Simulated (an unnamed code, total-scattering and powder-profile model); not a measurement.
## What does this PDF say?

The sample is crystalline MgGaB4. G(r) = 4πr[ρ(r) − ρ₀] is calculated in real space: each pair gives a Gaussian of variance (Ui + Uj)(1 − δ₂/r² + Qbroad²r²) and weight bi bj/⟨b⟩², damped by exp(−(Qdamp r)²/2) and cut at Qmax. Settings: neutron weights (absorption by B left out), Uiso Ga 0.0029, Mg 0.0035, B 0.0048 Å², Qmax 30 Å⁻¹, Qdamp 0.006 Å⁻¹, Qbroad 0.01 Å⁻¹, δ₂ 2 Å², r up to 20.0 Å.

r in Å, G in Å⁻²: 0.90 -1.1, 1.00 -1.5, 1.10 -1.3, 1.20 -1.8, 1.30 -1.6, 1.40 -2.1, 1.50 -1.8, 1.60 -2.4, 1.70 1.5, 1.80 3.2, 1.90 -2.1, 2.00 -2.6, 2.10 -3.0, 2.20 -2.8, 2.30 -0.7, 2.40 10.9, 2.50 11.0, 2.60 -0.4, 2.70 -3.5, 2.80 -3.7, 2.90 -2.8, 3.00 3.2, 3.10 4.8, 3.20 -1.8, 3.30 -3.0, 3.40 -1.7, 3.50 -1.1, 3.60 -2.3, 3.70 -2.6, 3.80 1.1, 3.90 6.9, 4.00 2.9, 4.10 -4.1, 4.20 -5.6, 4.30 -5.7, 4.40 -4.2, 4.50 1.4, 4.60 6.6, 4.70 2.6, 4.80 -0.7, 4.90 6.4, 5.00 10.2, 5.10 0.0, 5.20 -3.4, 5.30 0.8, 5.40 1.8, 5.50 -2.0, 5.60 -5.4, 5.70 -4.5, 5.80 -3.5, 5.90 -5.0, 6.00 -5.5, 6.10 -0.9, 6.20 4.5, 6.30 6.3, 6.40 0.6, 6.50 -0.5, 6.60 2.9, 6.70 -2.1, 6.80 -3.3, 6.90 5.0, 7.00 9.5, 7.10 2.9, 7.20 -0.2, 7.30 -0.8, 7.40 -2.4, 7.50 -2.1, 7.60 -4.8, 7.70 -4.9, 7.80 -1.4, 7.90 1.4, 8.00 -0.8, 8.10 3.0, 8.20 4.3, 8.30 -1.7, 8.40 -5.9, 8.50 -6.5, 8.60 -0.7, 8.70 8.5, 8.80 8.2, 8.90 -1.3, 9.00 -5.2, 9.10 -0.6, 9.20 7.9, 9.30 6.1, 9.40 -0.2, 9.50 -1.4, 9.60 -3.7, 9.70 -1.4, 9.80 1.6, 9.90 0.3, 10.00 -1.7, 10.10 -6.5, 10.20 -6.8, 10.30 -5.8, 10.40 -6.7, 10.50 -0.5, 10.60 13.5, 10.70 11.5, 10.80 -0.1, 10.90 -2.7, 11.00 0.8, 11.10 5.8, 11.20 0.1, 11.30 -6.0, 11.40 -1.0, 11.50 8.7, 11.60 6.8, 11.70 -2.1, 11.80 -5.7

Q: Which pairs make the first peaks, at what distances and how many?

| maximum (Å) | G (Å⁻²) | heaviest pairs near it |
| --- | --- | --- |
| 1.77 | 4.0 | B–B 1.769 Å, 3 per B on average |
| 2.45 | 13.8 | Ga–B 2.429 Å, 12 per Ga on average; Mg–B 2.489 Å, 12 per Mg on average |
| 3.06 | 5.7 | B–B 3.064 Å, 6 per B on average; Ga–Ga 3.064 Å, 6 per Ga on average; Mg–Mg 3.064 Å, 6 per Mg on average |
| 3.48 | -1.1 | B–B 3.502 to 3.538 Å, 4 per B on average; Ga–Mg 3.415 Å, 2 per Ga on average |
| 3.92 | 7.1 | Ga–B 3.909 Å, 12 per Ga on average; Mg–B 3.947 Å, 12 per Mg on average; B–B 3.924 Å, 3 per B on average |

Weights bi bj/⟨b⟩² an atom pair: Ga–Ga 1.67, Ga–Mg 1.23, Ga–B 1.21, Mg–Mg 0.91, Mg–B 0.89, B–B 0.88.

Some elements scatter nearly alike (Mg and B), so their split among the neighbours comes from the model, not from G(r).

Below the shortest distance G follows −4πρ₀r with ρ₀ = 0.1081 Å⁻³, a slope of -1.358 Å⁻³. The cut at Qmax adds ripples of period 2π/Qmax = 0.21 Å.

The structure:

Space group P6/mmm (no. 191), a = 3.0637 Å, c = 6.8306 Å.

```csv
site,atom,x,y,z
1a,Ga,0,0,0
1b,Mg,0,0,1/2
4h,B,2/3,1/3,0.7564
```

A made-up structure: cell and coordinates come from a PBEsol relaxation of a made-up starting structure.

Measured cost: 7.8 s on 4 threads of Arm Neoverse V1, shared host (unnamed code, cell relaxation, PBEsol, MgGaB4, 6 atoms, k-mesh 10×10×4, cutoff 420 eV).

[Logs are printed without paths, hosts, clocks, repeated set-up lines and the standing remarks that a program may print on its own settings, such as how far it seeks lower states.]

[A formula made up here can match a known compound.]
